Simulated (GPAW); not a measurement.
# O K-edge XANES of Ti2O (P-3m1), part 2 of 3

Aim: the near-edge shape at the O K edge of Ti2O (P-3m1), and what the core hole does to it.

GPAW 26.7.0; X-ray absorption from dipole matrix elements to empty bands, plane-wave PAW LDA.

So far. Step 2 (Ground state of the crystal): The mesh shows no gap, so the system is treated as a metal and the core electron is put at the Fermi level (neutral cell). Step 3 (Spectrum without a core hole, O atom 3): Main maxima below 24 eV (height): 1.5 eV (2.27), 3.8 eV (1.90), 7.3 eV (1.07), 11.9 eV (1.62) and 18.9 eV (0.53). A K edge sees empty p states; the first features are O p mixed into the empty d states of the Ti neighbours, and the broad ones above probably into the cations' higher empty bands.

### 5. Spectrum with XCH, O atom 3

The holes are 6.9 Å apart. In GPAW the data set carries the hole's charge, so charge=0 means a charged cell and charge=-1 a neutral one. The excited electron is kept in the cell, where it fills the lowest empty states and screens the hole. After the field has converged, empty bands are computed with the density fixed and the dipole matrix elements are summed.

File xas.py:

```python
import numpy as np
from ase import Atoms
from ase.parallel import parprint, paropen
from gpaw import GPAW, PW, FermiDirac, Mixer, MixerDif, setup_paths
from gpaw.test import gen
setup_paths.insert(0, '.')
gen('O', name='fch1s', xcname='LDA', corehole=(1, 0, 1), write_xml=True)
from gpaw.mpi import world
world.barrier()

atoms = Atoms('Ti16O8',
    cell=[[-4.3791, 2.52827456, 4.713],
     [4.3791, -2.52827456, 4.713],
     [2.9194, 5.05654913, -4.713]],
    scaled_positions=[[0.56896333, 0.40229667, 0.25],
     [0.06896333, 0.90229667, 0.25],
     [0.44396333, 0.77729667, 0.5],
     [0.94396333, 0.27729667, 0.5],
     [0.81896333, 0.65229667, 0.75],
     [0.31896333, 0.15229667, 0.75],
     [0.19396333, 0.52729667, 0],
     [0.69396333, 0.02729667, 0],
     [0.18103667, 0.34770333, 0.25],
     [0.68103667, 0.84770333, 0.25],
     [0.05603667, 0.72270333, 0.5],
     [0.55603667, 0.22270333, 0.5],
     [0.43103667, 0.59770333, 0.75],
     [0.93103667, 0.09770333, 0.75],
     [0.80603667, 0.47270333, 0],
     [0.30603667, 0.97270333, 0],
     [0, 0, 0],
     [0.5, 0.5, 0],
     [0.875, 0.375, 0.25],
     [0.375, 0.875, 0.25],
     [0.25, 0.25, 0.5],
     [0.75, 0.75, 0.5],
     [0.625, 0.125, 0.75],
     [0.125, 0.625, 0.75]],
    pbc=True)
atoms.calc = calc = GPAW(legacy_gpaw=True, mode=PW(500), xc='LDA', setups={16: 'fch1s'},
    kpts={'size': (3, 3, 3), 'gamma': True}, occupations=FermiDirac(0.1),
    charge=-1, mixer=Mixer(0.1, 5, 50), maxiter=150,
    convergence={'density': 0.0001}, txt='scf.txt')
energy = atoms.get_potential_energy() + calc.get_reference_energy()
ef = calc.get_fermi_level()
out = dict(energy=energy, fermi=ef, forces=atoms.get_forces().tolist())
parprint(f'all-electron energy {energy:.4f} eV, Fermi level {ef:.4f} eV')
ev = np.array([[calc.get_eigenvalues(k, s) for k in range(len(calc.get_ibz_k_points()))] for s in range(calc.get_number_of_spins())])
out['homo'], out['lumo'], out['counts'] = ev[ev < ef].max(), ev[ev > ef].min(), sorted(set((ev < ef).sum((0, 2)).tolist()))
out['filled'] = (ev[:, 0] < ef).sum(1).tolist()

from ase.units import Ha
from gpaw.xas import dipole_matrix_elements
nb = int(calc.get_number_of_electrons() / 2) + 248
top, nb = nb, nb + 8 + nb // 12
nscf = calc.fixed_density(kpts={'size': (4, 4, 4), 'gamma': True}, nbands=nb,
    convergence={'bands': top, 'eigenstates': 1e-5}, maxiter=60, txt='nscf.txt')
cell = atoms.cell.array
ops = [cell.T @ U.T @ np.linalg.inv(cell.T) for U in nscf.wfs.kd.symmetry.op_scc]
E = np.arange(-6, 34, 0.1)
fwhm = np.interp(E, [4, 25], [0.9, 3.5])
Y, X, zero, highest = 0, 0, 1e9, 1e9
for spin in range(nscf.get_number_of_spins()):
    wfs = nscf.wfs
    A = dipole_matrix_elements(wfs.setups[16])
    eps = np.zeros((wfs.kd.nibzkpts, nb))
    d = np.zeros((3, A.shape[1], wfs.kd.nibzkpts, nb), complex)
    for kpt in wfs.kpt_u:
        if kpt.s == spin and 16 in kpt.P_ani:
            eps[kpt.k] = kpt.eps_n * Ha
            d[:, :, kpt.k] = (kpt.weight * wfs.nspins / 2) ** 0.5 * np.inner(A, kpt.P_ani[16])
    world.sum(eps)
    world.sum(d)
    T = np.einsum('amkn,bmkn->abkn', d, d.conj()).real
    T = sum(np.einsum('ai,ijkn,bj->abkn', R, T, R) for R in ops) / len(ops)
    empty = eps > ef
    zero, highest = min(zero, eps[empty].min()), min(highest, eps[:, top - 1].min())
    lines = [(eps, T, empty)] if spin == 0 else lines + [(eps, T, empty)]
for eps, T, empty in lines:
    f = np.einsum('aakn->akn', T).reshape(3, -1)
    x = eps.ravel() - zero
    w = np.interp(x, E, fwhm) / 2.35482
    g = np.exp(-0.5 * ((E[:, None] - x) / w) ** 2) / (w * (2 * np.pi) ** 0.5)
    Y = Y + (f * empty.ravel()) @ g.T
    X = X + (f * ~empty.ravel()) @ g.T
out.update(E=E.round(2).tolist(), xas=Y.tolist(), xes=X.tolist(), zero=zero, valid=highest - zero, nk=len(eps), nb=nb)
for i in range(0, len(E), 10):
    parprint(f'{E[i]:7.2f}', *(f'{v:10.3e}' for v in Y[:, i]))
import json
with paropen('out.json', 'w') as f:
    json.dump(out, f)
```

Launch:

```sh
$ OMP_NUM_THREADS=1 mpirun -n 4 gpaw python xas.py
```

Numbers of over 12 decimals in the logs are rounded to 6 here.

What it wrote:

```text
Input parameters:
  charge: -1
  convergence: {density: 0.0001}
  kpts: {gamma: True,
         size: (3, 3, 3)}
  maxiter: 150
  mixer: {backend: pulay,
          beta: 0.1,
          method: separate,
          nmaxold: 5,
          weight: 50}
  mode: {ecut: 500.0,
         name: pw}
  occupations: {fixmagmom: False,
                name: fermi-dirac,
                width: 0.1}
  setups: {16: fch1s}

Initialize ...

[... PAW data sets ...]

Reference energy: -386455.782771  # eV

Spin-paired calculation

[... convergence settings ...]
Symmetries present (total): 2
  [... symmetry matrices ...]

27 k-points: 3 x 3 x 3 Monkhorst-Pack grid
14 k-points in the irreducible part of the Brillouin zone
       k-points in crystal coordinates                weights
   0:     0.00000000    0.00000000    0.00000000          1/27
   1:     0.00000000    0.00000000    0.33333333          2/27
   2:     0.00000000    0.33333333   -0.33333333          2/27
   3:     0.00000000    0.33333333    0.00000000          2/27
   4:     0.00000000    0.33333333    0.33333333          2/27
   5:     0.33333333   -0.33333333   -0.33333333          2/27
   6:     0.33333333   -0.33333333    0.00000000          2/27
   7:     0.33333333   -0.33333333    0.33333333          2/27
   8:     0.33333333    0.00000000   -0.33333333          2/27
   9:     0.33333333    0.00000000    0.00000000          2/27
          ...
  13:     0.33333333    0.33333333    0.33333333          2/27

Wave functions: Plane wave expansion
  Cutoff energy: 500.000 eV
  Number of coefficients (min, max): 7042, 7077
  Pulay-stress correction: 0.000000 eV/Ang^3 (de/decut=0.000000)
  Using FFTW library
  Wavefunction extrapolation:
    Improved wavefunction reuse through dual PAW basis

Occupation numbers: Fermi-Dirac:
  width: 0.1000  # eV

Eigensolver
   Davidson(niter=2)

Densities:
  Coarse grid: 36*36*40 grid
  Fine grid: 72*72*80 grid
  Total Charge: 0.000000

Density mixing:
  Method: separate
  Backend: pulay
  Linear mixing parameter: 0.1
  old densities: 5
  Width of damping distribution: 1.1
  Damping of long wavelength oscillations: 50

[... Hamiltonian set-up ...]
Number of atoms: 24
Number of atomic orbitals: 240
Number of bands in calculation: 149
Number of valence electrons: 241
Bands to converge: occupied

... initialized

Initializing position-dependent things.

Density initialized from atomic densities
Creating initial wave functions:
  149 bands from LCAO basis set

            Ti      Ti
              Ti      Ti
         Ti    OTi     OTi

                 TiTi    TTi
                  O
                    Ti     Ti
                      Ti
               O

Atomic positions and initial magnetic moments

Positions:
   0 Ti     0.000000    1.685516    3.399298    ( 0.0000,  0.0000,  0.0000)
   1 Ti     4.379100   -0.842758    3.399298    ( 0.0000,  0.0000,  0.0000)
   2 Ti     2.919400    1.685516    3.399298    ( 0.0000,  0.0000,  0.0000)
   3 Ti    -1.459700    4.213791    3.399298    ( 0.0000,  0.0000,  0.0000)
   4 Ti     1.459700    4.213791    3.399298    ( 0.0000,  0.0000,  0.0000)
   5 Ti     1.459700    4.213791   -1.313702    ( 0.0000,  0.0000,  0.0000)
   6 Ti     1.459700   -0.842758    3.399298    ( 0.0000,  0.0000,  0.0000)
[...]
21 O      1.459700    2.528275    4.713000    ( 0.0000,  0.0000,  0.0000)
  22 O     -0.000000    5.056549    0.000000    ( 0.0000,  0.0000,  0.0000)
  23 O      4.379100    2.528275   -0.000000    ( 0.0000,  0.0000,  0.0000)

Unit cell:
           periodic     x           y           z      points  spacing
  1. axis:    yes   -4.379100    2.528275    4.713000    36     0.1649
  2. axis:    yes    4.379100   -2.528275    4.713000    36     0.1649
  3. axis:    yes    2.919400    5.056549   -4.713000    40     0.1460

  Lengths:   6.912384   6.912384   7.503596
  Angles:  115.356563 115.356563  94.027987

Effective grid spacing dv^(1/3) = 0.1751

iter:   1  -246.409356
iter:   2  -231.583647   -0.21  -1.12
iter:   3  -228.163909   -0.63  -1.25
iter:   4  -224.389398   -0.53  -1.34
iter:   5  -224.432183   -1.05  -1.60
iter:   6  -224.512113   -1.76  -1.71
iter:   7  -224.501296c  -1.67  -1.77
iter:   8  -224.393202c  -1.51  -2.06
iter:   9  -224.300489   -2.53  -2.35
iter:  10  -224.298135c  -2.83  -2.81
iter:  11  -224.294530c  -3.95  -3.07
iter:  12  -224.292241c  -3.63  -3.16
iter:  13  -224.291998c  -4.49  -3.30
iter:  14  -224.292108c  -4.35  -3.42
iter:  15  -224.291768c  -4.80  -3.52
iter:  16  -224.291729c  -4.82  -3.63
iter:  17  -224.291682c  -5.37  -3.90
iter:  18  -224.291687c  -5.95  -4.17c
iter:  19  -224.291692c  -6.03  -4.24c
iter:  20  -224.291698c  -6.28  -4.47c
iter:  21  -224.291695c  -6.87  -4.60c
iter:  22  -224.291692c  -6.77  -4.65c
iter:  23  -224.291696c  -7.06  -4.85c
iter:  24  -224.291697c  -7.60c -5.22c

Converged after 24 iterations.

Dipole moment: (0.000000, 0.000000, -0.000000) |e|*Ang

Energy contributions relative to reference atoms: (reference = -386455.782771)

Kinetic:       +234.006323
Potential:     -225.560032
External:        +0.000000
XC:            -231.704628
Entropy (-ST):   -0.252178
Local:           -0.907270
SIC:             +0.000000
--------------------------
Free energy:   -224.417786
Extrapolated:  -224.291697

Showing only first 2 kpts
 Kpt  Band  Eigenvalues  Occupancy
  0   118     10.17358    1.99405
  0   119     10.93866    0.27512
  0   120     11.02946    0.12088
  0   121     11.06531    0.08603

  1   118      9.94200    1.99941
  1   119     10.33334    1.97095
  1   120     10.33459    1.97059
[...]
Fermi level: 10.75508

No gap
No difference between direct/indirect transitions

Forces in eV/Ang:
  0 Ti    0.00972    0.01932    1.41568
  1 Ti    0.01424    1.09326    0.69460
  2 Ti   -0.05329   -0.06390    1.45431
  3 Ti    0.02871    0.07812    1.45431
  4 Ti   -0.93962   -0.55898    0.69463
  5 Ti   -0.01187   -0.01808    1.41568
  6 Ti   -0.00428    0.00248    1.43366
[...]
21 O     0.03636    0.06298   -0.00000
 22 O    -0.03641    0.08060    0.00139
 23 O     0.08801    0.00877   -0.00139
Scalar-relativistic atomic LDA calculation for O (Oxygen, Z=8)
Core hole in 1s state (1s occupation: 1.0)
300 radial gridpoints.
|------------------------------------------------|
|------------------------------------------------|
[... the atom generator's iteration count ...]

Energy contributions:
-------------------------
Kinetic:      +54.046737
XC:            -5.876031
Potential:   -102.458324
-------------------------
Total:        -54.287618

state      eigenvalue         ekin         rmax
-----------------------------------------------
1s^1.0 :   -21.731873    30.611423        0.127
2s^2.0 :    -1.594915     4.066245        0.801
2p^4.0 :    -1.067100     3.825706        0.682
-----------------------------------------------
(units: Bohr and Hartree)

Generating PAW setup
Kinetic energy of the core from tauc = 30.636371
Cutoffs:
rc(s)=1.300
rc(p)=1.130
rc(d)=1.170
rc(vbar)=1.300
rc(comp)=1.260
rc(nct)=1.300

Kinetic energy of the core states: 30.611423
Charge: 1.0
Core electrons: 1.0
Valence electrons: 6.0
Pseudo-core charge: 0.000198
Shape function alpha=6.299
Pseudo-electron charge 5.280306
state    eigenvalue         norm
--------------------------------
2s(2) :    -1.594915     1.065643
*s    :    -0.594915
2p(4) :    -1.067100     0.787205
*p    :    -0.067100
*d    :     0.000000
--------------------------------

Diagonalizing with gridspacing h=0.050

state   all-electron     PAW
-------------------------------
2s:      -1.594915    -1.596334
2p:      -1.067100    -1.073375
*d:                   -0.060686
*f:                   -0.013559
-------------------------------
all-electron energy -386680.0745 eV, Fermi level 10.7551 eV
[...]
31.00  7.759e-05  7.766e-05  3.390e-05
  32.00  6.831e-05  6.845e-05  4.634e-05
  33.00  5.894e-05  5.888e-05  6.487e-05
```

It took 27 min on 4 MPI ranks of Arm Neoverse V1, shared host; peak memory 1.3 GiB; 1.8 h of CPU time.

The O K spectrum, O atom 3, excited-electron core hole (neutral cell) (energy from the lowest empty level; intensity scaled to a mean of 1 over the first 20 eV; polarised curves are means over the symmetry-equivalent atoms):

```csv
E (eV),isotropic,ε ⊥ c,ε ∥ c
-2.0,0.00,0.00,0.00
-1.5,0.00,0.00,0.00
-1.0,0.00,0.01,0.00
-0.5,0.10,0.12,0.06
0.0,0.72,0.86,0.43
0.5,2.15,2.51,1.45
1.0,2.79,3.05,2.28
1.5,1.97,1.92,2.08
2.0,1.50,1.34,1.84
2.5,1.45,1.43,1.51
3.0,1.50,1.49,1.53
3.5,1.51,1.45,1.61
4.0,1.08,1.00,1.22
4.5,0.64,0.56,0.81
5.0,0.64,0.58,0.76
5.5,0.71,0.68,0.77
6.0,0.84,0.81,0.89
6.5,1.05,0.99,1.15
7.0,1.13,1.05,1.29
7.5,0.98,0.90,1.15
8.0,0.76,0.68,0.91
8.5,0.60,0.52,0.78
9.0,0.59,0.48,0.79
9.5,0.74,0.67,0.88
10.0,1.09,1.15,0.97
10.5,1.51,1.77,1.00
11.0,1.76,2.15,0.98
11.5,1.66,2.03,0.93
12.0,1.35,1.58,0.87
12.5,1.06,1.18,0.83
13.0,0.88,0.93,0.79
13.5,0.75,0.75,0.74
14.0,0.63,0.61,0.66
14.5,0.53,0.49,0.60
15.0,0.47,0.42,0.59
15.5,0.45,0.38,0.60
16.0,0.46,0.38,0.62
16.5,0.49,0.42,0.62
17.0,0.52,0.48,0.59
17.5,0.55,0.54,0.57
18.0,0.58,0.59,0.56
18.5,0.60,0.61,0.59
19.0,0.61,0.59,0.64
19.5,0.60,0.55,0.72
20.0,0.60,0.50,0.81
20.5,0.61,0.46,0.91
21.0,0.62,0.44,1.00
21.5,0.65,0.44,1.07
22.0,0.68,0.46,1.14
22.5,0.72,0.49,1.18
23.0,0.76,0.54,1.20
23.5,0.79,0.59,1.18
24.0,0.81,0.64,1.13
24.5,0.83,0.71,1.07
25.0,0.85,0.78,1.00
25.5,0.89,0.88,0.93
26.0,0.95,0.99,0.86
26.5,1.01,1.11,0.80
27.0,1.07,1.23,0.75
27.5,1.12,1.33,0.69
28.0,1.14,1.40,0.63
28.5,1.14,1.42,0.57
29.0,1.11,1.41,0.52
29.5,1.07,1.37,0.48
30.0,1.03,1.32,0.46
30.5,0.99,1.25,0.48
31.0,0.97,1.19,0.52
31.5,0.95,1.12,0.60
32.0,0.93,1.05,0.71
```

Main maxima below 24 eV (height): 0.9 eV (2.83), 3.3 eV (1.54), 6.9 eV (1.13) and 11.1 eV (1.77). 

The total-energy difference is 536.13 eV. One term is added: -8.83 eV, since the hole is spin-paired here and a spin-polarised one costs that much less in the free atom (computed apart). The photon energy is then 527.30 eV. The functional leaves an error in such absolute values: in the free atom LDA prices this hole 4.1 eV below PBE (computed apart), and PBE is itself good to a few eV.

### 6. Excitation energy, O atom 3

With the excited electron kept in the cell the system stays neutral, and the energy difference is an excitation energy by itself. In a small cell that electron takes up a good share of the lowest empty band, or all of one, which shifts the value from the true onset. Here the hole and the electron are spin-polarised, as in the real final state.

Changed against the first core-hole run: core hole from spin-paired to spin-polarised.

File scf.py:

```python
import numpy as np
from ase import Atoms
from ase.parallel import parprint, paropen
from gpaw import GPAW, PW, FermiDirac, Mixer, MixerDif, setup_paths
from gpaw.test import gen
setup_paths.insert(0, '.')
gen('O', name='fch1s', xcname='LDA', corehole=(1, 0, 1), write_xml=True)
from gpaw.mpi import world
world.barrier()

atoms = Atoms('Ti16O8',
    cell=[[-4.3791, 2.52827456, 4.713],
     [4.3791, -2.52827456, 4.713],
     [2.9194, 5.05654913, -4.713]],
    scaled_positions=[[0.56896333, 0.40229667, 0.25],
     [0.06896333, 0.90229667, 0.25],
     [0.44396333, 0.77729667, 0.5],
     [0.94396333, 0.27729667, 0.5],
     [0.81896333, 0.65229667, 0.75],
     [0.31896333, 0.15229667, 0.75],
     [0.19396333, 0.52729667, 0],
     [0.69396333, 0.02729667, 0],
     [0.18103667, 0.34770333, 0.25],
     [0.68103667, 0.84770333, 0.25],
     [0.05603667, 0.72270333, 0.5],
     [0.55603667, 0.22270333, 0.5],
     [0.43103667, 0.59770333, 0.75],
     [0.93103667, 0.09770333, 0.75],
     [0.80603667, 0.47270333, 0],
     [0.30603667, 0.97270333, 0],
     [0, 0, 0],
     [0.5, 0.5, 0],
     [0.875, 0.375, 0.25],
     [0.375, 0.875, 0.25],
     [0.25, 0.25, 0.5],
     [0.75, 0.75, 0.5],
     [0.625, 0.125, 0.75],
     [0.125, 0.625, 0.75]],
    magmoms=[0.0, 0.0, 0.0, 0.0, 0.0, 0.0, 0.0, 0.0, 0.0, 0.0, 0.0, 0.0, 0.0, 0.0, 0.0, 0.0, 1.0, 0.0, 0.0, 0.0, 0.0, 0.0, 0.0, 0.0],
    pbc=True)
atoms.calc = calc = GPAW(legacy_gpaw=True, mode=PW(500), xc='LDA', setups={16: 'fch1s'},
    kpts={'size': (3, 3, 3), 'gamma': True}, occupations=FermiDirac(0.1),
    charge=-1, mixer=MixerDif(0.1, 5, 50), maxiter=150,
    convergence={'density': 0.0001}, txt='scf.txt')
energy = atoms.get_potential_energy() + calc.get_reference_energy()
ef = calc.get_fermi_level()
out = dict(energy=energy, fermi=ef, forces=atoms.get_forces().tolist(), magmoms=atoms.get_magnetic_moments().tolist())
parprint(f'all-electron energy {energy:.4f} eV, Fermi level {ef:.4f} eV')
ev = np.array([[calc.get_eigenvalues(k, s) for k in range(len(calc.get_ibz_k_points()))] for s in range(calc.get_number_of_spins())])
out['homo'], out['lumo'], out['counts'] = ev[ev < ef].max(), ev[ev > ef].min(), sorted(set((ev < ef).sum((0, 2)).tolist()))
out['filled'] = (ev[:, 0] < ef).sum(1).tolist()
import json
with paropen('out.json', 'w') as f:
    json.dump(out, f)
```

Launch:

```sh
$ OMP_NUM_THREADS=1 mpirun -n 4 gpaw python scf.py
```

What it wrote:

```text
Input parameters:
  charge: -1
  convergence: {density: 0.0001}
  kpts: {gamma: True,
         size: (3, 3, 3)}
  maxiter: 150
  mixer: {backend: pulay,
          beta: 0.1,
          method: difference,
          nmaxold: 5,
          weight: 50}
  mode: {ecut: 500.0,
         name: pw}
  occupations: {fixmagmom: False,
                name: fermi-dirac,
                width: 0.1}
  setups: {16: fch1s}

[...]
2s(2) :    -1.594915     1.065643
*s    :    -0.594915
2p(4) :    -1.067100     0.787205
*p    :    -0.067100
*d    :     0.000000
--------------------------------

Diagonalizing with gridspacing h=0.050

state   all-electron     PAW
-------------------------------
2s:      -1.594915    -1.596334
2p:      -1.067100    -1.073375
*d:                   -0.060686
*f:                   -0.013559
-------------------------------
all-electron energy -386689.0138 eV, Fermi level 10.7562 eV
[key lines of the parts left out:]
Converged after 23 iterations.
Dipole moment: (0.000000, 0.000000, -0.000000) |e|*Ang
Free energy:   -233.357286
Fermi level: 10.75615
```

Wall time 10 min (4 MPI ranks); peak memory 0.95 GiB.

The total-energy difference is 527.20 eV.

[end of part 2 of 3]

[Banner, clock and machine lines of the logs are left out without a mark of their own.]

[Logs are printed without paths, hosts, clocks, repeated set-up lines and the standing remarks that a program may print on its own settings, such as how far it seeks lower states.]

[Hosts, paths, dates, database ids (printed as entryN), source tags and the programs' standing remarks are cut or masked in the printed files.]

[Lists of maxima count a maximum above −3 eV only where it reaches 4 % of the highest in the window and stands out from its surroundings by 2 % of it (1.5 % where it reaches 55 %); shoulders and weaker maxima are passed over, and of the rest the first, up to two pre-edge ones and the few strongest are named.]
